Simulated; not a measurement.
**H_i (bond centre, by O) in Li5AuO4 (C2/m): charge-transition levels and formation energies**

Charge states of H_i (bond centre, by O) in Li5AuO4 (C2/m), set against the band edges. Model: a cell of 80 host atoms with 1 H put in.

Calculated with an electronic-structure code; place-levels on PBEsol runs: charge-transition levels and formation energies with image-charge correction and potential alignment at the atomic sites.

### 1. The structure

The cell holds 81 atoms: 40 Li, 8 Au, 32 O and 1 H. Its edges and angles: a = 9.403 Å, b = 9.404 Å, c = 9.396 Å, α = 90.0°, β = 102.9°, γ = 90.0°. It derives from Li5AuO4 (space group C2/m). Nearest the centre at fractional (0.439, 0.683, 0.562): H81 at 0.00 Å, O38 at 0.97 Å, Li65 at 0.97 Å, Li24 at 1.98 Å, Li61 at 2.01 Å, O16 at 2.36 Å, O73 at 2.37 Å, Au71 at 2.44 Å.

Screening for the image-charge correction: ε∞ = principal values (3.02, 4.18, 4.33), ε0 = principal values (5.41, 8.74, 10.09), from a response run on this crystal (DFPT, PBEsol) at that run's own cell.

The cell's shortest repeat is 9.4 Å.

### 2. The runs of each charge state

A transition level is the Fermi level at which two charge states cost the same, so each charge needs its own total energy, at its own relaxed structure.

Each atom starts 0.05 Å or so off its site in a random direction. Forces are taken at one point at (¼, ¼, ¼). The cell holds 1 electron more than the neutral one, with a uniform background that keeps it neutral on the whole.

The sampling was tested on the host first: at the k-points planned (1x1x1 shifted 0.25 0.25 0.25) its energy lies 0.000 eV an atom from the dense-mesh value, under the bound of 0.02 eV set for this test; that bounds the host's error, not the defect's.

One state's input; the others differ in charge, spin, start and seed, and in occupations where the table says so.

Input file qm1.relax/input.yaml:

```yaml
crystal:
  lattice:
    - [9.40268524, 0.0, -0.02548652]
    - [0.0, 9.40405317, 0.0]
    - [-2.07562506, 0.0, 9.16358709]
  atoms:
    - { symbol: Li, position: [0.0, 0.7924353, 0.25] }
    - { symbol: Li, position: [0.25, 0.2924353, 0.25] }
[... 5 atom lines left out ...]
    - { symbol: Li, position: [0.25, 0.7075647, 0.25] }
[... 7 atom lines left out ...]
    - { symbol: O, position: [0.37210138, 0.85260183, 0.37490926] }
[... 2 atom lines left out ...]
    - { symbol: O, position: [0.12210138, 0.64739817, 0.37490926] }
[... 4 atom lines left out ...]
    - { symbol: Li, position: [0.25, 0.78254642, 0.5] }
[... 3 atom lines left out ...]
    - { symbol: Li, position: [0.25, 0.7075647, 0.75] }
[... 1 atom line left out ...]
    - { symbol: Li, position: [0.25, 0.5, 0.5] }
[... 2 atom lines left out ...]
    - { symbol: O, position: [0.12789862, 0.85260183, 0.62509074] }
    - { symbol: O, position: [0.37789862, 0.35260183, 0.62509074] }
[... 3 atom lines left out ...]
    - { symbol: O, position: [0.37789862, 0.64739817, 0.62509074] }
[... 2 atom lines left out ...]
    - { symbol: Li, position: [0.5, 0.7924353, 0.25] }
[... 17 atom lines left out ...]
    - { symbol: O, position: [0.62210138, 0.64739817, 0.37490926] }
[... 1 atom line left out ...]
    - { symbol: Li, position: [0.5, 0.7924353, 0.75] }
[... 2 atom lines left out ...]
    - { symbol: Li, position: [0.75, 0.78254642, 0.5] }
    - { symbol: Li, position: [0.5, 0.71745358, 0.5] }
[... 2 atom lines left out ...]
    - { symbol: Li, position: [0.75, 0.7075647, 0.75] }
    - { symbol: Li, position: [0.5, 0.0, 0.5] }
[... 1 atom line left out ...]
    - { symbol: Au, position: [0.5, 0.5, 0.75] }
[... 1 atom line left out ...]
    - { symbol: O, position: [0.62789862, 0.85260183, 0.62509074] }
[... 5 atom lines left out ...]
    - { symbol: O, position: [0.62210138, 0.64739817, 0.87490926] }
[... 1 atom line left out ...]
    - { symbol: H, position: [0.43861, 0.682642, 0.562336] }
  host:
    repeats: [2, 1, 2]
    atoms:
      - { symbol: Li, position: [0.0, 0.7924353, 0.5] }
      - { symbol: Li, position: [0.5, 0.2924353, 0.5] }
      # ... 18 more atoms of the perfect host
total_charge: -1
basis:
  ecutwfc: 420
  xc_grid: 2
hamiltonian:
  xc: pbesol
kpoints:
  mp_grid: { grid: [1, 1, 1], shift: [0.25, 0.25, 0.25] }
scf:
  occupations: { method: fixed }
  max_iter: 80
output:
  forces: true
  charged_corrections:
    epsilon: [[3.54, 0.0, 0.64], [0.0, 4.18, 0.0], [0.64, 0.0, 3.81]]
    static_epsilon: [[7.29, 0.0, 2.29], [0.0, 8.74, 0.0], [2.29, 0.0, 8.21]]
    defect_position: [0.43861, 0.682642, 0.562336]
relax:
  f_tol: 0.02
  max_steps: 80
  random_displacement: { amplitude: 0.05, seed: 5990 }
checkpoint:
  write: "../qm1.relax.run"
  compress: false
  write_wavefunctions: true
  write_every: 100000
```

Started as:

```
$ dft run input.yaml --threads 4 --pin off --max-ram 7536MiB --backend cpu --events-out ev --progress --plain --runs-dir out
```

Defect states can disperse in a cell of this size, so the energy is taken again at a 2×2×2 shifted mesh, on the relaxed structure.

The run of this state that the levels use, under PBEsol:

Input file qm1.point/input.yaml:

```yaml
crystal:
  checkpoint: "../qm1.relax.run"
  host: checkpoint
total_charge: -1
basis:
  ecutwfc: 420
  xc_grid: 2
hamiltonian:
  xc: pbesol
kpoints:
  mp_grid: { grid: [2, 2, 2], shift: [0.5, 0.5, 0.5] }
scf:
  occupations: { method: fermi_dirac, width: 0.01 }
  max_iter: 80
output:
  forces: true
  eigenvalues: true
  charged_corrections:
    epsilon: [[3.54, 0.0, 0.64], [0.0, 4.18, 0.0], [0.64, 0.0, 3.81]]
    static_epsilon: [[7.29, 0.0, 2.29], [0.0, 8.74, 0.0], [2.29, 0.0, 8.21]]
    defect_position: [0.43861, 0.682642, 0.562336]
  eigenstates: { localisation: true }
  populations: true
  band_densities: [{ bands: [v1, v1] }, { bands: [c1, c1] }]
  write_density: true
  write_potential: true
  volumetric_format: npy
checkpoint:
  read: "../qm1.relax.run"
  write: "../qm1.point.run"
  compress: false
  write_wavefunctions: false
  write_every: 100000
```

Relaxations under PBEsol at one point at (¼, ¼, ¼); times on 4 threads of Arm Neoverse V2, shared host:

```
charge  moment (μB)  occupations    outcome  steps  largest displacement against the far atoms (Å)     time
    −1            0        fixed  converged     21                                            1.13  4.6 min
     0            1        fixed  converged     20                                            1.03  7.3 min
    +1            0        fixed  converged     16                                            1.22  2.9 min
```

Single points under PBEsol at a 2×2×2 shifted mesh; times on 4 threads of Arm Neoverse V2, shared host:

```
charge  moment (μB)  occupations    outcome     time
    −1            0  fermi-dirac  converged     93 s
     0            1  fermi-dirac  converged  2.7 min
    +1            0  fermi-dirac  converged     76 s
```

Distances (Å) from H81 to the nearest atoms after relaxation with PBEsol:

```
charge  moment (μB)      1.       2.       3.       4.       5.       6.
    −1            0  O 1.02  Au 1.77  Li 2.02  Li 2.08  Li 2.16  Li 2.18
     0            1  O 0.98  Li 1.89  Li 2.01  Au 2.15   O 2.17  Li 2.54
    +1            0  O 1.00  Li 1.82   O 1.90  Li 1.98  Li 2.15  Li 2.47
```

### 3. place-levels, PBEsol

A charged cell interacts with its images and the background, and its potential has another zero than the host's. place-levels removes the first by a point-charge model, screened by the static dielectric constant since the ions have relaxed around the charge, and the second by comparing potentials at atoms far from the defect.

The host is a run of the defect-free crystal in the same cutoffs, grids and k-points, so that basis and sampling errors cancel in part in the differences. Its band edges come from a run of the primitive cell that searches the zone for them. The host is run in a cell of 20 atoms on a matching mesh. Chemical potentials are energies per atom of H (H2 molecule), run with the same functional and cutoff.

Input file levels.point.yaml:

```yaml
host:
  run: host.point.run
  levels_from: { run: edges.point.run }
states: [qm1.point.run, q0_M1.point.run, qp1.point.run]
geometry_from:
  qm1.point.run: qm1.relax.run
  q0_M1.point.run: q0_M1.relax.run
  qp1.point.run: qp1.relax.run
  host.point.run: host.relax.run
chemical_potentials:
  H:
    energy: -15.609288
    dataset: "<sha256 of the dataset>"
epsilon:
  - [3.54, 0.0, 0.64]
  - [0.0, 4.18, 0.0]
  - [0.64, 0.0, 3.81]
static_epsilon:
  - [7.29, 0.0, 2.29]
  - [0.0, 8.74, 0.0]
  - [2.29, 0.0, 8.21]
vertical:
  - { from: qm1.point.run, to: qm1.point_neutral.run }
  - { from: qp1.point.run, to: qp1.point_neutral.run }
```

Started as:

```
$ dft place-levels levels.point.yaml -- --threads 4 --pin off --max-ram 7536MiB
```

Numbers of over 12 decimals in the logs are rounded to 6 here.

Output:

```text
[... repeated set-up lines and file paths are left out, and long positions are rounded to six places ...]
(+1/0) 1.474 eV above the valence edge, 0.575 eV under the conduction edge
(0/-1) 1.498 eV above the valence edge, 0.552 eV under the conduction edge
formation energy of charge +1: -0.712 eV with the Fermi level at the valence edge
formation energy of charge 0: +0.762 eV with the Fermi level at the valence edge
formation energy of charge -1: +2.260 eV with the Fermi level at the valence edge
vertical -1 to 0: no energy, since no alignment is typed
  the change from vertical[0].from (qm1.point.run) to vertical[0].to (qm1.point_neutral.run): by its potential at epsilon [[3.54, 0, 0.64], [0, 4.18, 0], [0.64, 0, 3.81]] it stands at 0.545 0.459 0.781, with an rms radius of about 2.5 Å (1.4 1.6 1.3 Å across [...]
vertical +1 to 0: no energy, since no alignment is typed
  the change from vertical[1].from (qp1.point.run) to vertical[1].to (qp1.point_neutral.run): by its potential at epsilon [[3.54, 0, 0.64], [0, 4.18, 0], [0.64, 0, 3.81]] it stands at 0.487 0.493 0.763, with an rms radius of about 4.9 Å (3.1 2.3 3.0 Å across [...]
  edges by pbesol of host.levels_from (edges.point.run), its mesh sampled to repeats of 28.19 Å (the valence edge +0.066 eV and the conduction edge -0.123 eV from those of the host's own run), gap 2.050 eV; the host is sampled to repeats of 23.43 Å
  the defect's cells are sampled to repeats of 23.43 Å, like sampling
  charge +1: -130189.4721 eV with its correction of +0.300 eV, at epsilon [[7.29, 0, 2.29], [0, 8.74, 0], [2.29, 0, 8.21]], aligned at sites: +0.0178 eV, mean over 42 atomic sites at or beyond 4.70 Å from the defect at [0.4386, 0.6826, 0.5623], with +0.010845 [...]
  charge 0: +0.000 eV for its dipole among its images, +0.000 omitted
  charge -1: -130175.4578 eV with its correction of +0.169 eV, at epsilon [[7.29, 0, 2.29], [0, 8.74, 0], [2.29, 0, 8.21]], aligned at sites: +0.1132 eV, mean over 42 atomic sites at or beyond 4.70 Å from the defect at [0.4386, 0.6826, 0.5623], with -0.001767 [...]
  of states[2] (qp1.point.run): it parts from the run at its places by a charge that spreads by about 3.1 Å along one vector (1.6 Å or more is wide), by its potential at epsilon [[3.54, 0, 0.64], [0, 4.18, 0], [0.64, 0, 3.81]], taken for that of held ions [...]
  of states[1] (q0_M1.point.run): its displacements don't fall off away from the defect: farther atoms stand 0.043 Å off the host's places. [...]
  of states[0] (qm1.point.run): its alignment with the host at atomic sites is doubtful: the mean over the far sites moves by -0.0637 eV from their farther parts to their nearer, more than 0.05 eV. [...]
  of vertical[0].from (qm1.point.run): its displacements don't fall off away from the defect: farther atoms stand 0.065 Å off the host's places. [...]
  of vertical[0].to (qm1.point_neutral.run): 1 atoms far from the defect have another moment or other orbitals than at the change's other end, and its energy holds that difference: end both runs in one magnetic state; [...]
  of vertical[1].from (qp1.point.run): its displacements don't fall off away from the defect: farther atoms stand 0.032 Å off the host's places. [...]
  vertical[1].to (qp1.point_neutral.run): levels filled in part (TS 0.006 eV): its energy is of no whole electron's
  of vertical[1].to (qp1.point_neutral.run): its displacements don't fall off away from the defect: farther atoms stand 0.032 Å off the host's places. [...]
```

Run time: 0.31 s. Hardware: 4 threads of Arm Neoverse V2, shared host.

Under PBEsol the gap is 2.05 eV, (+1/0) 1.47, (0/−1) 1.50 eV.

Levels between the charges placed, in eV above the valence top:

```
        gap (eV)  (+1/0)  (0/−1)
PBEsol      2.05    1.47    1.50
```

Corrections by state:

```
charge  moment (μB)  image terms and alignment (eV)  band filling (eV)                                ε used  over the lowest of its charge, as the program ranks them, band filling apart (eV)
    +1          0.0                           0.300                  -  principal values (5.41, 8.74, 10.09)                                                                              0.000
     0          1.0                           0.000                  -                                     -                                                                              0.000
    −1          0.0                           0.169                  -  principal values (5.41, 8.74, 10.09)                                                                              0.000
```

The charged structures listed were also run neutral, and place-levels reads from each pair, by the potential or the spins, how wide the charge is by which they differ; that can be the carrier of either run.

```
charge  rms radius (Å)  spread where it is widest against the cell (Å)  wide from (Å)  reading
    +1             4.9                                            3.09           1.59     wide
    −1             2.5                                            1.58           1.63   narrow
```

The neutral runs of these pairs need not share the spin of the lowest neutral state, and very wide values only mean spread over the cell.

From the program's caveats on the states, each cut to its opening words:

- charge +1: it parts from the run at its places by a charge that spreads by about 3.1 Å along one vector (1.6 Å or more is wide), by its potential at epsilon [[3.54, 0, [...]
- charge +1: its displacements don't fall off away from the defect: farther atoms stand 0.032 Å off the host's places
- charge 0 (1 μB): its displacements don't fall off away from the defect: farther atoms stand 0.043 Å off the host's places
- charge −1: its alignment with the host at atomic sites is doubtful: the mean over the far sites moves by -0.0637 eV from their farther parts to their nearer, more than [...]
- charge −1: the far atoms show a dipole or second moment of the defect's charge, for which the correction takes or leaves out 0.068 eV: further moments aren't read, and [...]
- charge −1: its displacements don't fall off away from the defect: farther atoms stand 0.065 Å off the host's places

Chemical potentials of the elements' reference phases, run alike. Formation energy by charge state (elemental references; gap 2.05 eV):

```
charge  at valence top (eV)  at conduction bottom (eV)  correction included (eV)
    +1                -0.71                       1.34                      0.30
     0                 0.76                       0.76                      0.00
    −1                 2.26                       0.21                      0.17
```

Fermi level (eV), lowest formation energy (eV) and a bar from the least value:
```
     0.00      -0.71 
     0.19      -0.53 ####
     0.37      -0.34 ########
     0.56      -0.15 ###########
     0.74       0.03 ###############
     0.93       0.22 ###################
     1.12       0.41 #######################
     1.30       0.59 ###########################
     1.49       0.76 ##############################
     1.68       0.58 ##########################
     1.86       0.40 #######################
     2.05       0.21 ###################
```

(Part 1 of 2 ends here.)

[Logs are printed without paths, hosts, clocks, repeated set-up lines and the standing remarks that a program may print on its own settings, such as how far it seeks lower states.]

[Hosts, paths, dates, database ids (printed as entryN), source tags and the programs' standing remarks are cut or masked in the printed files.]

[Where a table of states has a column of steps, it counts the stored structures, which are thinned; the runs took as many ionic steps or more.]

[A defect's name tells the site on which it was built; relaxed atoms can leave that site.]

[For some hosts the program warned that the k-mesh of the response run may be too coarse for force constants and the static dielectric constant; such warnings are not shown here.]
